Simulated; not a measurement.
# Arsenene monolayer in a perpendicular field, part 2 of 4

Wanted: the out-of-plane response of the arsenene monolayer. A positive field points along +c.

Plane-wave DFT, r2SCAN-D4, built-in PAW (the session's first sound run).

So far. Step 2 (Relaxation): The lattice constant a goes from 3.610 to 3.564 Å.

## Step 3: Atoms held, field 0

A sawtooth potential applies the field, turning back in the middle of the vacuum. With the dipole correction the typed value is the field outside the slab. The induced dipole is small, so the SCF threshold is tight.

The cell differs from the one that the last finished run ended in (c 26.600 → 19.371 Å).

Input file input.yaml:

```yaml
crystal:
  lattice:
    - [3.5644125912, 0.0, 0.0]
    - [-1.7822062956, 3.0868718536, 0.0]
    - [0.0, 0.0, 19.3711113777]
  atoms:
    - { symbol: As, position: [0.6666666667, 0.3333333333, 0.4646093776] }
    - { symbol: As, position: [0.3333333333, 0.6666666667, 0.5353906224] }
kpoints:
  mp_grid: { grid: [18, 18, 1] }
  band_path:
    path: [[0, 0, 0], [0.5, 0, 0], [0.33333333, 0.33333333, 0], [0, 0, 0]]
    npoints: 16
hamiltonian:
  xc: r2scan
  dispersion: d4
scf:
  occupations: { method: fermi_dirac, width: 0.02585 }
  convergence: { dr2_threshold: 1.0e-10 }
efield:
  axis: 3
  dipole_correction: true
  ramp_position: 0.97
  ramp_width: 0.06
  amplitude: 0
output:
  dos: { projected: true, e_range: [-6, 5] }
  bader: true
  write_potential: true
  write_density: true
  volumetric_format: npy
  elf: true
```

Started as:

```sh
$ dft run input.yaml --threads 4 --pin off --max-ram 6144MiB --backend cpu --events-out ev --progress --plain --runs-dir out
```

Numbers of over 12 decimals in the logs are rounded to 6 here.

The log of the run:

```text
[...]
Crystal: 2 atoms, lattice volume = 213.138 Å³
Basis set: ecut = 500 eV, 5507 PW (Γ), exchange–correlation on 108×108×576 points (64 copies of the dense FFT grid, shifted against one another)
Bands: 19, of which v1, the nominal top of the filled ones, is band 15 counted from 1 (14 counted from 0)
Symmetry: 6 space group operations
k-points: 37 of 324 (time reversal used)
[...]
SCF iter   1: F=—  HF=-9729.269665 eV  |F-HF|=—  |Δ(HF+E_count)|=         —  Δρ=1.31e-3  dr2=2.87e-3  dr2_τ=4.18e-3  ethr=1.77e-3  p=0.000 e·Å  D=2.67e-14 V/Å  ΔV_dip=-0.00 eV  dr2_dipole=6.93e-9  V_vac-E_F(+/−)=4.64/4.64 eV  ⟨swp⟩=7.1  Hψ=3882  notcnv=0
efield: sawtooth ramp at fractional position 0.9700 (set: `efield.ramp_position`, or a place that a band, a saddle search or an elastic batch's reference lends), width 0.0600; the density the first Hamiltonian is built on has a dipole p = 0.000 e·Å; the dipole correction subtracts the counter field D = 2.67e-14 V/Å, which shifts the + side's vacuum level by -0.00 eV against the − side's; the planar-averaged density in the ramp window peaks in size at 3.5e-6 e/Å³
[...]
SCF iter   2: F=—  HF=-9729.272454 eV  |F-HF|=—  |Δ(HF+E_count)|=   2.79e-3  Δρ=6.61e-4  dr2=6.05e-4  dr2_τ=1.08e-5  ethr=9.56e-6  p=0.000 e·Å  D=5.42e-5 V/Å  ΔV_dip=-0.00 eV  dr2_dipole=1.04e-7  V_vac-E_F(+/−)=4.69/4.69 eV  ⟨swp⟩=3.1  Hψ=1845  notcnv=0
[...]
SCF iter   9: F=-9729.273445 eV  HF=-9729.273445 eV  |F-HF|=4.55e-11  |Δ(HF+E_count)|=  2.73e-10  Δρ=1.21e-7  dr2=5.34e-11  dr2_τ=4.54e-13  ethr=1.00e-12  p=-0.000 e·Å  D=-2.97e-7 V/Å  ΔV_dip=0.00 eV  dr2_dipole=3.03e-12  V_vac-E_F(+/−)=4.71/4.71 eV  ⟨swp⟩=4.9  Hψ=2223  notcnv=0
SCF 1 converged in 9 iterations: F = -9729.273445 eV  dr2 = 5.34e-11
[...]
NSCF: frozen V_eff on 49 k-points
efield: sawtooth ramp at fractional position 0.9700 (kept from the solve that this one continues, or follows in the run), width 0.0600; the density the first Hamiltonian is built on has a dipole p = -0.000 e·Å; the dipole correction subtracts the counter field D = -2.97e-7 V/Å, which shifts the + side's vacuum level by +0.00 eV against the − side's; the planar-averaged density in the ramp window peaks in size at 6.2e-7 e/Å³
[...]
SCF converged after 9 iterations
Free energy (F): -9729.273445 eV
[...]
Internal energy: -9729.273445 eV  (E = F + TS)
E sigma→0 (E₀):  -9729.273445 eV
Fermi energy:    -1.651859 eV
Dipole field:    D = -0.000003 V/Å  (p = -0.000003 e·Å, saw-weighted, corrected)
Work function:   Φ+ = 4.7080 eV   Φ− = 4.7080 eV
Levels:          The Fermi level and band energies are counted from a zero that moves with the ramp; work functions are not
[...]
--- Band table (eV; the first three rows and the last of 37) ---
  k-point 0: bands = [... 11 lower, -9.9496, -3.1395, -2.6153, -2.6153, -0.0423, 1.2209, 1.2209, 2.9321]
  k-point 1: bands = [... 11 lower, -9.9391, -3.1185, -3.0832, -2.7204, 0.3229, 1.1535, 1.3325, 2.9910]
  k-point 2: bands = [... 11 lower, -9.9173, -4.0023, -3.0617, -2.9904, 0.4367, 1.4925, 1.6076, 3.1631]
  k-point 36: bands = [... 11 lower, -12.9833, -7.2814, -4.6728, -4.6728, -0.3026, 2.5247, 2.5247, 6.2690]
--- Bader charges: 2 sites ---
  site symbol  charge [e]  shift [e]
     0     As      0.0000     0.0000
     1     As      0.0000     0.0000
  estimated error of the sums over rays = 1.4e-4 e
```

Run time: 22 s. Hardware: 4 threads of Arm Neoverse V2, shared host; peak memory 0.86 GiB; 71 s of CPU time.

Numbers from this step:

| Quantity | Value |
| --- | --- |
| dipole along the normal | -3.02e-6 e·Å |
| gap along the path | 1.950 eV |
| smallest direct gap along the path | 2.457 eV |
| ionisation energy, upper face | 5.671 eV |
| electron affinity, upper face | 3.722 eV |
| gap, the smaller of path and mesh | 1.950 eV |

Running mean over a fixed 2.6 Å (it still follows the layers) of the planar mean; the ramp of the sawtooth is left out. The electron's electrostatic potential energy less the Fermi level by z:

| z (Å) | electron's electrostatic potential energy less the Fermi level (eV) |
| --- | --- |
| 2.82 | 4.71 |
| 3.23 | 4.71 |
| 3.63 | 4.71 |
| 3.90 | 4.71 |
| 4.30 | 4.71 |
| 4.71 | 4.71 |
| 5.11 | 4.70 |
| 5.38 | 4.70 |
| 5.78 | 4.68 |
| 6.19 | 4.63 |
| 6.59 | 4.45 |
| 6.86 | 4.15 |
| 7.26 | 3.20 |
| 7.67 | 2.07 |
| 8.07 | 0.844 |
| 8.34 | -0.236 |
| 8.74 | -1.88 |
| 9.15 | -2.94 |
| 9.55 | -3.51 |
| 9.82 | -3.51 |
| 10.22 | -2.94 |
| 10.63 | -1.88 |
| 11.03 | -0.236 |
| 11.30 | 0.844 |
| 11.70 | 2.07 |
| 12.11 | 3.20 |
| 12.51 | 4.15 |
| 12.78 | 4.45 |
| 13.18 | 4.63 |
| 13.59 | 4.68 |
| 13.99 | 4.70 |
| 14.26 | 4.70 |
| 14.66 | 4.71 |
| 15.07 | 4.71 |
| 15.47 | 4.71 |
| 15.74 | 4.71 |
| 16.14 | 4.71 |
| 16.55 | 4.71 |

The density of states has structure finer than the step of the table below, so its rows give means over 0.25 eV, whole bins alone (the curve runs from -6 to 2.96 eV). Peaks (eV: height): -4.680: 4.79, -3.600: 2.05, -2.530: 3.32, -1.420: 3.46, -1.340: 7.54, 2.080: 3.65, 2.240: 3.24.

The density of states by energy, zero at the Fermi level of the run, which the smearing sets inside the gap; means over each step:

| energy (eV) | density of states (states/eV a cell) |
| --- | --- |
| -5.75 | 0.00321 |
| -5.50 | 0.352 |
| -5.25 | 0.454 |
| -5.00 | 0.556 |
| -4.75 | 2.80 |
| -4.50 | 1.82 |
| -4.25 | 0.606 |
| -4.00 | 0.950 |
| -3.75 | 1.29 |
| -3.50 | 1.61 |
| -3.25 | 1.15 |
| -3.00 | 1.21 |
| -2.75 | 0.986 |
| -2.50 | 1.94 |
| -2.25 | 1.50 |
| -2.00 | 1.30 |
| -1.75 | 1.27 |
| -1.50 | 1.77 |
| -1.25 | 2.15 |
| -1.00 | 0.122 |
| -0.75 | 0 |
| -0.50 | 0 |
| -0.25 | 0 |
| 0.00 | 0 |
| 0.25 | 0 |
| 0.50 | 0 |
| 0.75 | 0 |
| 1.00 | 0.262 |
| 1.25 | 1.01 |
| 1.50 | 1.45 |
| 1.75 | 1.52 |
| 2.00 | 2.36 |
| 2.25 | 1.44 |
| 2.50 | 0.360 |
| 2.75 | 1.35 |

Projected DOS per atom over height of the atomic layer and energy from the Fermi level. Layers: As As from below.

Ten even steps from '_' (0.00 states/eV) to '@' (1.21 states/eV), each cell a mean:
```
****
::::
%%%%
++++
::::
____
____
____
____
____
%%%%
++++
++++
####
====
++++
++++
::::
@@@@
----
....
____
```
Columns: height of the atomic layer (Å) from 9 to 10.4; rows upwards: energy from the Fermi level (eV) from -5.96 to 2.95.

Electronic bands along the path, in eV, zero at the Fermi level of the run, which the smearing sets inside the gap:

| point | band 13 | band 14 | band 15 | band 16 | band 17 | band 18 | band 19 |
| --- | --- | --- | --- | --- | --- | --- | --- |
| Γ | -1.49 | -0.96 | -0.96 | 1.61 | 2.87 | 2.87 | 4.58 |
| halfway | -4.39 | -2.21 | -1.35 | 1.13 | 3.92 | 3.95 | 5.46 |
| M | -4.50 | -3.01 | -2.56 | 1.36 | 2.59 | 4.03 | 5.97 |
| halfway | -4.93 | -3.57 | -2.56 | 2.05 | 3.18 | 3.73 | 6.51 |
| K | -5.63 | -3.02 | -3.02 | 1.35 | 4.18 | 4.18 | 7.92 |
| halfway | -4.40 | -3.36 | -1.34 | 2.25 | 2.95 | 4.38 | 5.86 |
| Γ | -1.49 | -0.96 | -0.96 | 1.61 | 2.87 | 2.87 | 4.58 |

The electronic bands as a text plot (rows in eV, shown from -5.6 to 4.6 only):

```
    4.4 |+                             +++++++++++++++++++      +
    3.9 |       ++++++++++++++++++  +++++ ++              ++
    3.5 |    ++++    +            +++       +++             +
    3.1 | +++         +++          +           +    +++++    +++
    2.7 |+++             ++++++++ +             ++++     ++++++++
    2.2 |  ++                    +++            +  ++++++++++++
    1.8 |++  +++               ++   ++       +++               ++
    1.4 |       +++       +++++       +++++++
    1.0 |          +++++++
    0.5 |
    0.1 |
   -0.3 |
   -0.7 |
   -1.2 |****  *****                                *************
   -1.6 |*******    ****                        ****      *******
   -2.0 |   *   ****    **                     *         *
   -2.4 |    **     **    ************      ***        **   *
   -2.9 |             *********       ******          *   **
   -3.3 |      *               ***   **** **        **   *
   -3.7 |       *                 ***       ***    *   **
   -4.1 |        **                            ****   *
   -4.6 |          ***   *********              ******
   -5.0 |             ***         ***          *
   -5.4 |                            **********
         Γ                   M           K                      Γ
```

Electrostatic potential energy in the ca plane at fractional y = 0.333, with atoms of As within 0.2 Å of it. With pseudopotentials it is smooth inside the atoms' cores, unlike the true potential.

Values in eV, 5 rows by 16 columns, each cell a mean:
```
  3   3   3   3   3   3   3   2  -8 -10  -2   2   3   3   3   3
  3   3   3   3   3   3   3   1  -6  -4  -3   2   3   3   3   3
  3   3   3   3   3   3   3   2  -8 -10  -2   2   3   3   3   3
  3   3   3   3   3   3   3   3   0  -3  -6   0   3   3   3   3
  3   3   3   3   3   3   3   3   0  -2  -6   0   3   3   3   3
```
Columns run along c (16.0 Å, from fractional 0.00 to 0.83 of the cell; values clipped at the 3rd and 97th percentile), rows up along a (3.6 Å). Atoms in or near the plane, at fractional coordinates: As at (0.46, 0.67).

Valence density in the ca plane at fractional y = 0.333, with atoms of As within 0.2 Å of it. It is the smooth field of the valence electrons, not physical close to the nuclei.

Ten steps, logarithmic in the rise over the least value, from '0' (0 e/Å³) to '9' (23 e/Å³), each cell a mean:
```
00000000000000000000001222221100000000000000
00000000000000000000012467421000000000000000
00000000000000000000012699721000000000000000
00000000000000000000012588621000000000000000
00000000000000000000001344321100000000000000
00000000000000000000000112211110000000000000
00000000000000000000000001111110000000000000
00000000000000000000000001111110000000000000
00000000000000000000000011111110000000000000
```
Columns run along c (16.0 Å, from fractional 0.00 to 0.83 of the cell), rows up along a (3.6 Å). Atoms in or near the plane, at fractional coordinates: As at (0.46, 0.67).

ELF in the ca plane at fractional y = 0.333, with atoms of As within 0.2 Å of it. It is the smooth field of the valence electrons, not physical close to the nuclei.

Ten even steps from '0' (0.00) to '9' (0.91), each cell a mean:
```
00000000000000000024688776665433200000000000
00000000000000000247999854554210000000000000
00000000000000000368999632343100000000000000
00000000000000000258999732454200000000000000
00000000000000000136899866665321000000000000
00000000000000000002467766666555320000000000
00000000000000000000011224555677642000000000
00000000000000000000000012455678752000000000
00000000000000000000134455666666531000000000
```
Columns run along c (16.0 Å, from fractional 0.00 to 0.83 of the cell), rows up along a (3.6 Å). Atoms in or near the plane, at fractional coordinates: As at (0.46, 0.67).

The gap is 1.95 eV, with the valence edge 5.67 eV and the conduction edge 3.72 eV under the upper vacuum level.

## Step 4: Single point, field 0.03 V/Å

input.yaml: that of step 3 with these lines changed.

```diff
@@ -24,6 +24,4 @@
   ramp_width: 0.06
-  amplitude: 0
+  amplitude: 0.03
 output:
-  dos: { projected: true, e_range: [-6, 5] }
-  bader: true
   write_potential: true
@@ -31,2 +29 @@
   volumetric_format: npy
-  elf: true
```

The log of the run:

```text
[...]
Crystal: 2 atoms, lattice volume = 213.138 Å³
Basis set: ecut = 500 eV, 5507 PW (Γ), exchange–correlation on 108×108×576 points (64 copies of the dense FFT grid, shifted against one another)
Bands: 19, of which v1, the nominal top of the filled ones, is band 15 counted from 1 (14 counted from 0)
Symmetry: 6 space group operations
k-points: 37 of 324 (time reversal used)
[...]
--- Band table (eV; the first three rows and the last of 37) ---
  k-point 0: bands = [... 11 lower, -9.9497, -3.1396, -2.6154, -2.6154, -0.0424, 1.2209, 1.2209, 2.8833]
  k-point 1: bands = [... 11 lower, -9.9392, -3.1186, -3.0832, -2.7205, 0.3228, 1.1534, 1.3324, 2.9394]
  k-point 2: bands = [... 11 lower, -9.9173, -4.0024, -3.0617, -2.9904, 0.4366, 1.4923, 1.6076, 3.1041]
  k-point 36: bands = [... 11 lower, -12.9831, -7.2814, -4.6743, -4.6713, -0.3026, 2.5242, 2.5251, 6.2685]
[key lines of the parts left out:]
SCF converged after 9 iterations
Free energy (F): -9729.273552 eV
Fermi energy:    -1.651921 eV
Dipole field:    D = 0.006086 V/Å  (p = 0.007169 e·Å, saw-weighted, corrected)
```

Elapsed: 16 s, on 4 threads; peak memory 0.85 GiB.

The dipole is 0.00717 e·Å, and the gap 1.950 eV.

## Step 5: Atoms held, field -0.03 V/Å

input.yaml: that of step 4 with these lines changed.

```diff
@@ -24,3 +24,3 @@
   ramp_width: 0.06
-  amplitude: 0.03
+  amplitude: -0.03
 output:
```

The log of the run:

```text
[...]
Crystal: 2 atoms, lattice volume = 213.138 Å³
Basis set: ecut = 500 eV, 5507 PW (Γ), exchange–correlation on 108×108×576 points (64 copies of the dense FFT grid, shifted against one another)
Bands: 19, of which v1, the nominal top of the filled ones, is band 15 counted from 1 (14 counted from 0)
Symmetry: 6 space group operations
k-points: 37 of 324 (time reversal used)
[...]
--- Band table (eV; the first three rows and the last of 37) ---
  k-point 0: bands = [... 11 lower, -9.9497, -3.1396, -2.6154, -2.6154, -0.0424, 1.2209, 1.2209, 2.8833]
  k-point 1: bands = [... 11 lower, -9.9392, -3.1186, -3.0832, -2.7205, 0.3228, 1.1534, 1.3324, 2.9394]
  k-point 2: bands = [... 11 lower, -9.9173, -4.0024, -3.0617, -2.9904, 0.4366, 1.4923, 1.6076, 3.1041]
  k-point 36: bands = [... 11 lower, -12.9831, -7.2814, -4.6743, -4.6713, -0.3026, 2.5241, 2.5251, 6.2685]
[key lines of the parts left out:]
SCF converged after 9 iterations
Free energy (F): -9729.273552 eV
Fermi energy:    -1.651922 eV
Dipole field:    D = -0.006086 V/Å  (p = -0.007169 e·Å, saw-weighted, corrected)
```

Elapsed: 16 s, on 4 threads; peak memory 0.86 GiB.

The dipole is -0.00717 e·Å, and the gap 1.950 eV.

## Step 6: Single point, field 0.15 V/Å

input.yaml: that of step 5 with these lines changed.

```diff
@@ -24,3 +24,3 @@
   ramp_width: 0.06
-  amplitude: -0.03
+  amplitude: 0.15
 output:
```

The log of the run:

```text
[...]
Crystal: 2 atoms, lattice volume = 213.138 Å³
Basis set: ecut = 500 eV, 5507 PW (Γ), exchange–correlation on 108×108×576 points (64 copies of the dense FFT grid, shifted against one another)
Bands: 19, of which v1, the nominal top of the filled ones, is band 15 counted from 1 (14 counted from 0)
Symmetry: 6 space group operations
k-points: 37 of 324 (time reversal used)
[...]
--- Band table (eV; the first three rows and the last of 37) ---
  k-point 0: bands = [... 11 lower, -9.9511, -3.1414, -2.6168, -2.6168, -0.0444, 1.2194, 1.2194, 2.5144]
  k-point 1: bands = [... 11 lower, -9.9406, -3.1215, -3.0835, -2.7219, 0.3206, 1.1518, 1.3310, 2.5681]
  k-point 2: bands = [... 11 lower, -9.9187, -4.0039, -3.0634, -2.9919, 0.4348, 1.4882, 1.6062, 2.7293]
  k-point 36: bands = [... 11 lower, -12.9832, -7.2829, -4.6817, -4.6667, -0.3041, 2.5205, 2.5251, 6.2553]
[key lines of the parts left out:]
SCF converged after 9 iterations
Free energy (F): -9729.276133 eV
Fermi energy:    -1.653473 eV
Dipole field:    D = 0.030440 V/Å  (p = 0.035855 e·Å, saw-weighted, corrected)
```

It took 16 s on 4 threads; peak memory 0.86 GiB; 52 s of CPU time.

The dipole is 0.0359 e·Å, and the gap 1.949 eV.

## Step 7: Single point, field 0.25 V/Å

input.yaml: that of step 6 with these lines changed.

```diff
@@ -24,3 +24,3 @@
   ramp_width: 0.06
-  amplitude: 0.15
+  amplitude: 0.25
 output:
```

The log of the run:

```text
[...]
Crystal: 2 atoms, lattice volume = 213.138 Å³
Basis set: ecut = 500 eV, 5507 PW (Γ), exchange–correlation on 108×108×576 points (64 copies of the dense FFT grid, shifted against one another)
Bands: 19, of which v1, the nominal top of the filled ones, is band 15 counted from 1 (14 counted from 0)
Symmetry: 6 space group operations
k-points: 37 of 324 (time reversal used)
[...]
--- Band table (eV; the first three rows and the last of 37) ---
  k-point 0: bands = [... 11 lower, -9.9537, -3.1448, -2.6196, -2.6196, -0.0482, 1.2168, 1.2168, 2.1438]
  k-point 1: bands = [... 11 lower, -9.9432, -3.1269, -3.0843, -2.7247, 0.3163, 1.1486, 1.3283, 2.1971]
  k-point 2: bands = [... 11 lower, -9.9214, -4.0068, -3.0665, -2.9946, 0.4312, 1.4795, 1.6035, 2.3598]
  k-point 36: bands = [... 11 lower, -12.9849, -7.2856, -4.6894, -4.6643, -0.3068, 2.5156, 2.5232, 6.2292]
[key lines of the parts left out:]
SCF converged after 10 iterations
Free energy (F): -9729.280915 eV
Fermi energy:    -1.656413 eV
Dipole field:    D = 0.050758 V/Å  (p = 0.059786 e·Å, saw-weighted, corrected)
```

Run time: 15 s. Hardware: 4 threads; peak memory 0.86 GiB; 54 s of CPU time.

The dipole is 0.0598 e·Å, and the gap 1.949 eV.

## Step 8: Single point, field -0.25 V/Å

input.yaml: that of step 7 with these lines changed.

```diff
@@ -24,4 +24,6 @@
   ramp_width: 0.06
-  amplitude: 0.25
+  amplitude: -0.25
 output:
+  dos: { projected: true, e_range: [-6, 5] }
+  bader: true
   write_potential: true
@@ -29 +31,2 @@
   volumetric_format: npy
+  elf: true
```

The log of the run:

```text
[...]
Crystal: 2 atoms, lattice volume = 213.138 Å³
Basis set: ecut = 500 eV, 5507 PW (Γ), exchange–correlation on 108×108×576 points (64 copies of the dense FFT grid, shifted against one another)
Bands: 19, of which v1, the nominal top of the filled ones, is band 15 counted from 1 (14 counted from 0)
Symmetry: 6 space group operations
k-points: 37 of 324 (time reversal used)
[...]
k-point 1: bands = [... 11 lower, -9.9432, -3.1269, -3.0843, -2.7247, 0.3163, 1.1486, 1.3283, 2.1971]
  k-point 2: bands = [... 11 lower, -9.9214, -4.0068, -3.0665, -2.9946, 0.4312, 1.4795, 1.6035, 2.3598]
  k-point 36: bands = [... 11 lower, -12.9849, -7.2856, -4.6894, -4.6643, -0.3068, 2.5156, 2.5232, 6.2292]
--- Bader charges: 2 sites ---
  site symbol  charge [e]  shift [e]
     0     As      0.0198     0.0000
     1     As     -0.0198     0.0000
  estimated error of the sums over rays = 1.5e-4 e
[key lines of the parts left out:]
SCF converged after 10 iterations
Free energy (F): -9729.280915 eV
Fermi energy:    -1.656413 eV
Dipole field:    D = -0.050758 V/Å  (p = -0.059786 e·Å, saw-weighted, corrected)
```

Elapsed: 21 s, on 4 threads; peak memory 0.85 GiB; 75 s of CPU time.

The dipole is -0.0598 e·Å, and the gap 1.949 eV.

[end of part 2 of 4]

[Logs are printed without paths, hosts, clocks, repeated set-up lines and the standing remarks that a program may print on its own settings, such as how far it seeks lower states.]

[Hosts, paths, dates, database ids (printed as entryN), source tags and the programs' standing remarks are cut or masked in the printed files.]

[Maps of the electrostatic potential energy from the program leave out the sawtooth potential of an applied field or a dipole correction, so their vacuum need not be flat; planar profiles and work functions include it.]

[The density of states shown here was stored with 400 of the rows of the run's finer table, so its peaks can read low, often by over a quarter, or be missed, and its means over a window can be off by a tenth or more.]
